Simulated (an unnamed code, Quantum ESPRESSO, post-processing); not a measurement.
# Thickness dependence of honeycomb GaAs, part 6 of 8

Aim: screening, gap and ionisation potential of honeycomb GaAs against the number of layers.

Quantum ESPRESSO 7.5; plane-wave DFT, vdW-DF-cx, GBRV ultrasoft pseudopotentials made under PBE; geometry by the unnamed code with PAW datasets.

So far. Step 12 (Ground state, 2 layers: field 0.1 V/Å): By band count these two levels touch or overlap: there is no gap, and they are no band edges. Step 13 (Electrostatic potential, 2 layers): The slope in the vacuum is 0.100 eV/Å for an applied 0.10 V/Å, as it should be.

## 14. Band structure, 2 layers: no field (continued)

Band numbers count within the set of bands kept for display. Electronic bands along the path, in eV, zero at the Fermi level; # counts the bands kept:

| point | #3 | #4 | #5 | #6 | #7 | #8 | #9 | #10 |
| --- | --- | --- | --- | --- | --- | --- | --- | --- |
| Γ | -1.67 | -1.67 | -0.20 | 0.00 | 0.00 | 1.03 | 2.21 | 3.49 |
| halfway | -2.92 | -2.49 | -0.80 | -0.72 | 1.00 | 1.61 | 2.90 | 3.73 |
| M | -3.07 | -2.60 | -1.37 | -0.50 | 0.30 | 1.31 | 2.25 | 3.51 |
| halfway | -4.04 | -2.50 | -2.15 | -0.49 | 0.82 | 2.61 | 2.98 | 4.11 |
| K | -4.67 | -2.97 | -2.05 | -0.60 | 1.06 | 3.05 | 3.75 | 4.89 |
| halfway | -3.11 | -2.90 | -1.43 | -0.54 | 1.21 | 2.46 | 3.43 | 3.86 |
| Γ | -1.67 | -1.67 | -0.20 | 0.00 | 0.00 | 1.03 | 2.21 | 3.49 |

The electronic bands as a text plot (rows in eV, shown from -7.4 to 3.2 only):

```
    3.0 |      *******           *************  ****    ****
    2.5 |   ***       *****    **  *                **      **
    2.1 |***               ****  **                   **      ***
    1.6 |   **********         **                       ******
    1.2 |***   *****  *********       ******      **********  ***
    0.8 |    **     ****         *****      ******          **
    0.3 |   *           *********
   -0.1 |******                               ****          *****
   -0.6 |   *  *******************************    ************
   -1.0 |    ************                             ******
   -1.4 | ***            *******                    **        **
   -1.9 |******                 ***    *****      **      *******
   -2.3 | **   *****            *******     ******      **    **
   -2.8 |   *    ***************    **********  ********    **
   -3.2 |    **     **   ********                   **
   -3.6 |      **                **             ****      **
   -4.1 |        *                 **         **      ****
   -4.5 |         ****               *********      **
   -5.0 |*********    **                          **    *********
   -5.4 |         **    *                       **    **
   -5.8 |           **   ***********************    **
   -6.3 |             **                          **
   -6.7 |               *                       **
   -7.2 |                ***********************
         Γ                   M           K                      Γ
```

By band count these two levels touch or overlap: there is no gap, and they are no band edges.

## 15. Polarisability from the dipole between 0 and 0.1 V/A, 2 layers

Read from the output:

* change of slope in the vacuum: 0.09996 eV/Å
* polarisability a cell: 7.570 Å³
* sheet polarisability 4πα/A: 6.682 Å

Change of the potential energy, second field less first against z:

| z (Å) | change of the potential energy, second field less first (eV) |
| --- | --- |
| 0 | -0.370 |
| 1 | -0.640 |
| 2 | -0.540 |
| 3 | -0.440 |
| 4 | -0.340 |
| 5 | -0.240 |
| 6 | -0.142 |
| 7 | -0.0543 |
| 8 | -0.00674 |
| 9 | -5.6e-4 |
| 10 | -5.8e-4 |
| 11 | 9.1e-4 |
| 12 | 0.00358 |
| 13 | 0.00493 |
| 14 | 0.0261 |
| 15 | 0.1000 |
| 16 | 0.194 |
| 17 | 0.293 |
| 18 | 0.392 |
| 19 | 0.492 |
| 20 | 0.592 |
| 21 | 0.376 |

## 16. Geometry from the unnamed code, 3 layers

Level of this step: plane-wave DFT, PBE-D3(BJ), unnamed-code PAW (unnamed code).

System of this step: honeycomb GaAs, 3 layers, AA' stacking. The cell holds 6 atoms: 3 As and 3 Ga. Its edges and angles: a = 4.050 Å, b = 4.050 Å, c = 25.340 Å, α = 90.0°, β = 90.0°, γ = 120.0°. It derives from GaAs. Vacuum lies along c.

Contents of input.yaml:

```yaml
crystal:
  lattice:
    - [4.05, 0.0, 0.0]
    - [-2.025, 3.5074028853, 0.0]
    - [0.0, 0.0, 25.34]
  atoms:
    - { symbol: As, position: [0.6666666667, 0.3333333333, 0.3354380426] }
    - { symbol: Ga, position: [0.3333333333, 0.6666666667, 0.3583267561] }
    - { symbol: As, position: [0.3333333333, 0.6666666667, 0.4885556433] }
    - { symbol: Ga, position: [0.6666666667, 0.3333333333, 0.5114443567] }
    - { symbol: As, position: [0.6666666667, 0.3333333333, 0.6416732439] }
    - { symbol: Ga, position: [0.3333333333, 0.6666666667, 0.6645619574] }
kpoints:
  mp_grid: { grid: [6, 6, 1] }
hamiltonian:
  xc: pbe
  dispersion: d3bj
scf:
  occupations: { method: fermi_dirac, width: 0.05 }
  convergence: { dr2_threshold: 1.0e-08 }
efield:
  axis: 3
  dipole_correction: true
  ramp_position: 0.97
  ramp_width: 0.04
relax:
  f_tol: 0.01
  cell: { fix: [c, alpha, beta] }
output:
  write_potential: true
  write_density: true
  volumetric_format: npy
```

Command:

```
$ dft run input.yaml --threads 4 --pin off --max-ram 8192MiB --backend cpu --events-out ev --progress --plain --runs-dir out
```

Numbers of over 12 decimals in the logs are rounded to 6 here.

The log of the run:

```text
[...]
Crystal: 6 atoms, lattice volume = 359.954 Å³
Basis set: ecut = 420 eV, 7057 PW (Γ), exchange–correlation on 60×60×360 points (8 copies of the dense FFT grid, shifted against one another)
Bands: 51, of which v1, the nominal top of the filled ones, is band 42 counted from 1 (41 counted from 0)
Symmetry: 6 space group operations
[...]
k-points: 7 of 36 (time reversal used)
[...]
SCF iter   1: F=—  HF=-25918.805594 eV  |F-HF|=—  |Δ(HF+E_count)|=         —  Δρ=3.18e-3  dr2=1.09e0  ethr=1.77e-3  p=0.063 e·Å  D=3.16e-2 V/Å  ΔV_dip=-0.80 eV  dr2_dipole=6.45e-1  V_vac-E_F(+/−)=4.21/5.01 eV  ⟨swp⟩=6.9  Hψ=1350  notcnv=0  defer=2
[...]
SCF iter  14: F=-25918.658429 eV  HF=-25918.658429 eV  |F-HF|=1.08e-9  |Δ(HF+E_count)|=   2.19e-9  Δρ=1.97e-7  dr2=4.94e-10  ethr=1.19e-11  p=0.176 e·Å  D=8.85e-2 V/Å  ΔV_dip=-2.24 eV  dr2_dipole=5.60e-11  V_vac-E_F(+/−)=3.39/5.64 eV  ⟨swp⟩=8.0  Hψ=2049  notcnv=0
SCF 1 converged in 14 iterations: F = -25918.658429 eV  dr2 = 4.94e-10
[...]
relax step   1: F+E_penalty+E_count = -25918.65842946 eV  Δ(F+E_penalty+E_count) = +0.000e0 eV  max|allowed force component| = 4.748e-1 eV/Å  Δτ_max = 0.0000 Å  P = -0.467 GPa  Ω = 359.954 Å³  fix = [c, alpha, beta]  reactions: c -1.042 GPa  (14 SCF iters, accepted)
Crystal: 6 atoms, lattice volume = 356.077 Å³
Basis set: ecut = 420 eV, 6997 PW (Γ), exchange–correlation on 60×60×360 points (8 copies of the dense FFT grid, shifted against one another)
[...]
SCF iter  10: F=-25918.837470 eV  HF=-25918.837469 eV  |F-HF|=5.80e-9  |Δ(HF+E_count)|=   2.66e-8  Δρ=5.37e-7  dr2=4.35e-9  ethr=1.19e-11  p=0.182 e·Å  D=9.25e-2 V/Å  ΔV_dip=-2.34 eV  dr2_dipole=1.45e-9  V_vac-E_F(+/−)=3.33/5.67 eV  ⟨swp⟩=6.9  Hψ=2090  notcnv=0
SCF 2 converged in 10 iterations: F = -25918.837470 eV  dr2 = 4.35e-9
[...]
relax step   2: F+E_penalty+E_count = -25918.83746950 eV  Δ(F+E_penalty+E_count) = -1.790e-1 eV  max|allowed force component| = 5.452e-1 eV/Å  Δτ_max = 0.1945 Å  P = -0.377 GPa  Ω = 356.077 Å³  energy of the carried Pulay correction = +3.013e-4 eV  fix = [c, alpha, beta]  reactions: c -1.251 GPa  (10 SCF iters, accepted)
Crystal: 6 atoms, lattice volume = 353.789 Å³
Basis set: ecut = 420 eV, 6949 PW (Γ), exchange–correlation on 60×60×360 points (8 copies of the dense FFT grid, shifted against one another)
[...]
SCF iter   9: F=-25919.018236 eV  HF=-25919.018236 eV  |F-HF|=9.75e-9  |Δ(HF+E_count)|=   1.25e-8  Δρ=9.14e-7  dr2=7.17e-9  ethr=1.19e-11  p=0.184 e·Å  D=9.40e-2 V/Å  ΔV_dip=-2.38 eV  dr2_dipole=1.35e-9  V_vac-E_F(+/−)=3.30/5.68 eV  ⟨swp⟩=7.3  Hψ=2407  notcnv=0
SCF 3 converged in 9 iterations: F = -25919.018236 eV  dr2 = 7.17e-9
relax step   3: F+E_penalty+E_count = -25919.01823601 eV  Δ(F+E_penalty+E_count) = -1.808e-1 eV  max|allowed force component| = 4.784e-1 eV/Å  Δτ_max = 0.1945 Å  P = -0.288 GPa  Ω = 353.789 Å³  energy of the carried Pulay correction = +4.806e-4 eV  fix = [c, alpha, beta]  reactions: c -1.145 GPa  (9 SCF iters, accepted)
[...]
relax step   4: F+E_penalty+E_count = -25919.13122056 eV  Δ(F+E_penalty+E_count) = -1.130e-1 eV  max|allowed force component| = 2.257e-1 eV/Å  Δτ_max = 0.1948 Å  P = -0.580 GPa  Ω = 354.326 Å³  energy of the carried Pulay correction = +4.384e-4 eV  fix = [c, alpha, beta]  reactions: c -0.767 GPa  (11 SCF iters, accepted)
[...]
relax step   5: F+E_penalty+E_count = -25919.12734333 eV  Δ(F+E_penalty+E_count) = +3.877e-3 eV  max|allowed force component| = 4.550e-1 eV/Å  Δτ_max = 0.1918 Å  P = +0.704 GPa  Ω = 347.832 Å³  energy of the carried Pulay correction = +9.529e-4 eV  fix = [c, alpha, beta]  (10 SCF iters, rejected (line search))
[...]
relax step   6: F+E_penalty+E_count = -25919.16435558 eV  Δ(F+E_penalty+E_count) = -3.314e-2 eV  max|allowed force component| = 1.015e-1 eV/Å  Δτ_max = 0.0959 Å  P = -0.130 GPa  Ω = 353.343 Å³  energy of the carried Pulay correction = +5.157e-4 eV  fix = [c, alpha, beta]  reactions: c -0.225 GPa  (10 SCF iters, accepted)
[...]
relax step   7: F+E_penalty+E_count = -25919.16782736 eV  Δ(F+E_penalty+E_count) = -3.472e-3 eV  max|allowed force component| = 5.943e-3 eV/Å  Δτ_max = 0.0493 Å  P = +0.015 GPa  Ω = 353.815 Å³  energy of the carried Pulay correction = +4.785e-4 eV  fix = [c, alpha, beta]  reactions: c -0.024 GPa  (8 SCF iters, accepted)
Basis set: ecut = 420 eV, 6973 PW (Γ), exchange–correlation on 54×54×360 points (8 copies of the dense FFT grid, shifted against one another)
[...]
SCF iter   4: F=-25919.167350 eV  HF=-25919.167350 eV  |F-HF|=9.46e-9  |Δ(HF+E_count)|=   4.47e-8  Δρ=9.38e-7  dr2=3.98e-9  ethr=1.19e-11  p=0.176 e·Å  D=9.01e-2 V/Å  ΔV_dip=-2.28 eV  dr2_dipole=1.03e-9  V_vac-E_F(+/−)=3.39/5.67 eV  ⟨swp⟩=9.3  Hψ=2488  notcnv=0
SCF 8 converged in 4 iterations: F = -25919.167350 eV  dr2 = 3.98e-9
relax step   8: F+E_penalty+E_count = -25919.16735028 eV  Δ(F+E_penalty+E_count) = +4.771e-4 eV  max|allowed force component| = 5.951e-3 eV/Å  Δτ_max = 0.0000 Å  P = +0.015 GPa  Ω = 353.815 Å³  fix = [c, alpha, beta]  reactions: c -0.024 GPa  stress off target by 3.43e-2 GPa on what of the cell is left free  SCF on the basis re-selected at this cell (its energy is not comparable with the rows above)  (4 SCF iters)
[...]
SCF converged after 4 iterations
Free energy (F): -25919.167350 eV
[...]
Internal energy: -25919.148778 eV  (E = F + TS)
E sigma→0 (E₀):  -25919.158064 eV
Entropy (-TS):   -0.018572 eV (-3.095 meV/atom)
Fermi energy:    0.381078 eV
Dipole field:    D = 0.090161 V/Å  (p = 0.176293 e·Å, saw-weighted, corrected)
Work function:   Φ+ = 3.3867 eV   Φ− = 5.6714 eV
[...]
--- Forces (eV/Å), atoms counted from 1 ---
  atom   1  As    -0.00000000     0.00000000     0.00171101
  atom   2  Ga     0.00000000    -0.00000000     0.00595333
  atom   3  As     0.00000000    -0.00000000    -0.00116881
  atom   4  Ga     0.00000000     0.00000000     0.00034765
  atom   5  As     0.00000000     0.00000000    -0.00546381
  atom   6  Ga     0.00000000    -0.00000000    -0.00136428
  max |Σ_I F_I| component: 1.51e-5 eV/Å
--- Stress (GPa, compression-positive) ---
        0.034328       0.000000       0.000000
        0.000000       0.034328       0.000000
        0.000000       0.000000      -0.023571
  P = ⅓ Tr σ = 0.0150 GPa (0.150 kbar)
--- Band table (eV; the first three rows and the last of 7) ---
  k-point 0: bands = [... 38 lower, -0.4285, -0.4285, 0.5350, 0.6390, 0.6390, 1.1705, 1.7526, 2.3645, ... 5 higher]
  k-point 1: bands = [... 38 lower, -1.2808, -0.8697, -0.1063, 0.1994, 1.0849, 1.8450, 2.7835, 3.3364, ... 5 higher]
  k-point 2: bands = [... 38 lower, -1.7961, -1.5311, -0.4594, 0.0174, 0.4590, 1.6147, 2.3674, 2.9396, ... 5 higher]
  k-point 6: bands = [... 38 lower, -2.3857, -2.3802, -1.7308, 0.1284, 0.5618, 3.1795, 3.2611, 3.9417, ... 5 higher]
--- Relaxed structure (7 steps of the walk, 6 accepted, 1 SCFs on fresh bases) ---
[...]
cell:  # Å, volume = 353.8150 Å³
    - [4.015314, 0, 0]
    - [-2.007657, 3.477364, 0]
    - [0, 0, 25.34]
  atoms:
    - { symbol: As, position: [0.666667, 0.333333, 0.352226] }
    - { symbol: Ga, position: [0.333333, 0.666667, 0.384047] }
    - { symbol: As, position: [0.333333, 0.666667, 0.485766] }
    - { symbol: Ga, position: [0.666667, 0.333333, 0.515282] }
    - { symbol: As, position: [0.666667, 0.333333, 0.617503] }
    - { symbol: Ga, position: [0.333333, 0.666667, 0.645175] }
```

Elapsed: 27 s, on 4 threads of Intel Xeon Platinum 8259CL at 2.50GHz (Skylake/Cascade Lake), shared host; peak memory 0.8 GiB; 1.7 min of CPU time.

The steps of the relaxation:

| step | energy less that of the first step (eV) | largest force component (eV/Å) | pressure (GPa) | volume (Å³) |
| --- | --- | --- | --- | --- |
| 1 | 0.0000 | 0.4748 | -0.47 | 359.95 |
| 2 | -0.1790 | 0.5452 | -0.38 | 356.08 |
| 3 | -0.3598 | 0.4784 | -0.29 | 353.79 |
| 4 | -0.4728 | 0.2257 | -0.58 | 354.33 |
| 5 | -0.4689 | 0.4550 | 0.70 | 347.83 |
| 6 | -0.5059 | 0.1015 | -0.13 | 353.34 |
| 7 | -0.5094 | 0.0059 | 0.01 | 353.82 |
| 8* | -0.5089 | 0.0060 | 0.02 | 353.82 |

Relaxation steps marked * repeat the geometry before them on a plane-wave basis chosen anew for their cell, so energy and pressure can jump there. Relaxation step 5 was tried and not accepted.

Forces are held to the 6 operations that the run works with; a distortion that breaks them can't arise in this run.

| cell as run | before | after | change |
| --- | --- | --- | --- |
| a (Å) | 4.050 | 4.015 | -0.9 % |
| b (Å) | 4.050 | 4.015 | -0.9 % |

The atoms that moved most (Å, along periodic axes as changes of fractional coordinates times the final cell, across vacuum about the mean position):

| atom | dx | dy | dz | length |
| --- | --- | --- | --- | --- |
| Ga2 | 0.000 | 0.000 | 0.652 | 0.652 |
| As5 | 0.000 | 0.000 | -0.612 | 0.612 |
| Ga6 | 0.000 | 0.000 | -0.491 | 0.491 |
| As1 | 0.000 | 0.000 | 0.425 | 0.425 |
| Ga4 | 0.000 | 0.000 | 0.097 | 0.097 |
| As3 | 0.000 | 0.000 | -0.071 | 0.071 |

Final coordinates:

```cif
data_structure
_symmetry_space_group_name_H-M 'P 1'
_symmetry_Int_Tables_number 1
_cell_length_a 4.0153
_cell_length_b 4.0153
_cell_length_c 25.3400
_cell_angle_alpha 90.000
_cell_angle_beta 90.000
_cell_angle_gamma 120.000
_cell_volume 353.82
loop_
_atom_site_label
_atom_site_type_symbol
_atom_site_fract_x
_atom_site_fract_y
_atom_site_fract_z
_atom_site_occupancy
As1 As 0.66667 0.33333 0.35223 1
Ga2 Ga 0.33333 0.66667 0.38405 1
As3 As 0.33333 0.66667 0.48577 1
Ga4 Ga 0.66667 0.33333 0.51528 1
As5 As 0.66667 0.33333 0.61750 1
Ga6 Ga 0.33333 0.66667 0.64517 1
```

This step gave:

* free energy: -25919.1674 eV
* energy at zero smearing: -25919.1581 eV
* smearing term TS: 0.01857 eV
* Fermi energy: 0.3811 eV
* work function of the upper face: 3.387 eV
* work function of the lower face: 5.671 eV
* dipole along the normal: 0.1763 e·Å

## 17. Ground state, 3 layers: no field

Level of this step: plane-wave DFT, vdW-DF-cx, GBRV ultrasoft pseudopotentials made under PBE (Quantum ESPRESSO 7.5). input_dft overrides the functional of the files.

Contents of n3.f0.in:

```
&control
  prefix = 'n3.f0'
  outdir = './out'
  pseudo_dir = './pseudo'
  calculation = 'scf'
  tprnfor = .true.
  tefield = .true.
  dipfield = .true.
/
&system
  ibrav = 0
  nat = 6
  ntyp = 2
  ecutwfc = 40
  ecutrho = 200
  input_dft = 'vdw-df-cx'
  occupations = 'smearing'
  smearing = 'fd'
  degauss = 0.004
  edir = 3
  emaxpos = 0.97
  eopreg = 0.04
  eamp = 0.0
  nbnd = 40
/
&electrons
  conv_thr = 1e-09
  mixing_beta = 0.4
  electron_maxstep = 120
  mixing_mode = 'plain'
/
ATOMIC_SPECIES
  As  74.9216  as_pbe_v1.uspp.F.UPF
  Ga  69.7230  ga_pbe_v1.4.uspp.F.UPF
CELL_PARAMETERS angstrom
  4.01531404914874 -0.00000000000000 -0.00000000000000
  -2.00765702457437 3.47736397073537 0.00000000000000
  -0.00000000000000 0.00000000000000 25.34000000000000
ATOMIC_POSITIONS crystal
  As  0.666666666667 0.333333333333 0.352226412693
  Ga  0.333333333333 0.666666666667 0.384047498482
  As  0.333333333333 0.666666666667 0.485765873698
  Ga  0.666666666667 0.333333333333 0.515282054990
  As  0.666666666667 0.333333333333 0.617503449214
  Ga  0.333333333333 0.666666666667 0.645174710924
K_POINTS automatic
  6 6 1 0 0 0
```

Command:

```
$ OMP_NUM_THREADS=1 mpirun -n 4 pw.x -nk 2 -in n3.f0.in > n3.f0.out
```

The log of the run:

```text
[banner, memory and clock lines left out]
Program PWSCF v.7.5 starts
[...]
number of electrons       =        72.00
     number of Kohn-Sham states=           40
     kinetic-energy cutoff     =      40.0000  Ry
     charge density cutoff     =     200.0000  Ry
[...]
number of k points=    20  Fermi-Dirac smearing, width (Ry)=  0.0040
[...]
Dense  grid:   113819 G-vectors     FFT dimensions: (  36,  36, 216)
[...]
negative rho (up, down):  3.651E-03 0.000E+00
[...]
Starting wfcs are   48 randomized atomic wfcs
[...]
negative rho (up, down):  6.550E-04 0.000E+00
[...]
estimated scf accuracy    <      76.05630429 Ry
[...]
estimated scf accuracy    <    3611.23265720 Ry
[...]
estimated scf accuracy    <     169.07122178 Ry
[...]
estimated scf accuracy    <      39.46493534 Ry
[...]
estimated scf accuracy    <       9.37016510 Ry
[...]
estimated scf accuracy    <       4.08586571 Ry
[...]
negative rho (up, down):  9.541E-03 0.000E+00
[...]
estimated scf accuracy    <       1.78064709 Ry
[...]
negative rho (up, down):  9.375E-03 0.000E+00
[...]
estimated scf accuracy    <       0.10023758 Ry
[...]
negative rho (up, down):  4.415E-03 0.000E+00
[...]
estimated scf accuracy    <       0.06469984 Ry
[...]
negative rho (up, down):  2.329E-02 0.000E+00
[...]
estimated scf accuracy    <       0.39427575 Ry
[...]
negative rho (up, down):  6.846E-03 0.000E+00
[...]
estimated scf accuracy    <       0.40509298 Ry
[...]
negative rho (up, down):  2.797E-03 0.000E+00
[...]
estimated scf accuracy    <       0.10902871 Ry
[...]
negative rho (up, down):  2.455E-03 0.000E+00
[...]
estimated scf accuracy    <       0.07950146 Ry
[...]
negative rho (up, down):  2.655E-03 0.000E+00
[...]
estimated scf accuracy    <       0.04049805 Ry
[...]
negative rho (up, down):  2.011E-03 0.000E+00
[...]
estimated scf accuracy    <       0.01242620 Ry
[...]
negative rho (up, down):  8.958E-04 0.000E+00
[...]
estimated scf accuracy    <       0.00218422 Ry
[...]
negative rho (up, down):  6.203E-04 0.000E+00
[...]
estimated scf accuracy    <       0.00001898 Ry
[...]
negative rho (up, down):  6.048E-04 0.000E+00
[...]
estimated scf accuracy    <       0.00000220 Ry
[...]
negative rho (up, down):  5.763E-04 0.000E+00
[...]
estimated scf accuracy    <       0.00000090 Ry
[...]
negative rho (up, down):  5.564E-04 0.000E+00
[...]
estimated scf accuracy    <       0.00000017 Ry
[...]
negative rho (up, down):  5.579E-04 0.000E+00
[...]
estimated scf accuracy    <       0.00000015 Ry
[...]
negative rho (up, down):  5.582E-04 0.000E+00
[...]
estimated scf accuracy    <       0.00000003 Ry
[...]
negative rho (up, down):  5.579E-04 0.000E+00
[...]
Total length         45.9702 bohr
[...]
estimated scf accuracy    <          1.0E-09 Ry
[...]
negative rho (up, down):  5.581E-04 0.000E+00
[...]
Computed dipole along edir(3) :
        Dipole                0.3211 Ry au,          0.8160 Debye
        Dipole field          0.0017 Ry au,
        Potential amp.       -0.1554 Ry
        Total length         45.9702 bohr
[...]
the Fermi energy is    -0.1007 ev
!    total energy              =   -1363.92479869 Ry
     estimated scf accuracy    <          6.1E-11 Ry
     smearing contrib. (-TS)   =      -0.00167696 Ry
     internal energy E=F+TS    =   -1363.92312174 Ry
[...]
one-electron contribution =   -5278.46693500 Ry
     hartree contribution      =    2641.74384808 Ry
     xc contribution           =    -236.86061868 Ry
     ewald contribution        =    1509.66004138 Ry
     electric field correction =       0.00054249 Ry
     convergence has been achieved in  24 iterations
     negative rho (up, down):  5.581E-04 0.000E+00
[...]
Total force =     0.003225     Total SCF correction =     0.000063
[...]
```

Read from the output:

| Property | Result |
| --- | --- |
| free energy | -18557.1423 eV |
| energy at zero smearing | -18557.1308 eV |
| Fermi energy | -0.1007 eV |
| dipole along the normal | 0.1699 e·Å |
| valence top, on the run's zero | 0.1670 eV |
| conduction bottom, on the run's zero | -0.06529 eV |

By band count these two levels touch or overlap: there is no gap, and they are no band edges.

## 18. Potential by pp.x, 3 layers

Contents of n3.f0.pot.in:

```
&inputpp
  prefix = 'n3.f0'
  outdir = './out'
  filplot = 'n3.f0.pot.dat'
  plot_num = 11
/
```

Command:

```
$ OMP_NUM_THREADS=1 mpirun -n 4 pp.x -in n3.f0.pot.in > n3.f0.pot.out
```

This step gave:

```
work function of the upper face                                       : 3.579 eV
slope of the potential above                                          : 2.17e-4 eV/Å
upper vacuum line continued to the top atoms, over the Fermi level    : 3.577 eV
work function of the lower face                                       : 5.781 eV
slope of the potential below                                          : -4.34e-5 eV/Å
lower vacuum line continued to the bottom atoms, over the Fermi level : 5.780 eV
```

(Part 6 of 8 ends here.)

[Logs are printed without paths, hosts, clocks, repeated set-up lines and the standing remarks that a program may print on its own settings, such as how far it seeks lower states.]

[Hosts, paths, dates, database ids (printed as entryN), source tags and the programs' standing remarks are cut or masked in the printed files.]

[Maps of the electrostatic potential energy from the unnamed code leave out the sawtooth potential of an applied field or a dipole correction, so their vacuum need not be flat; planar profiles and work functions include it.]
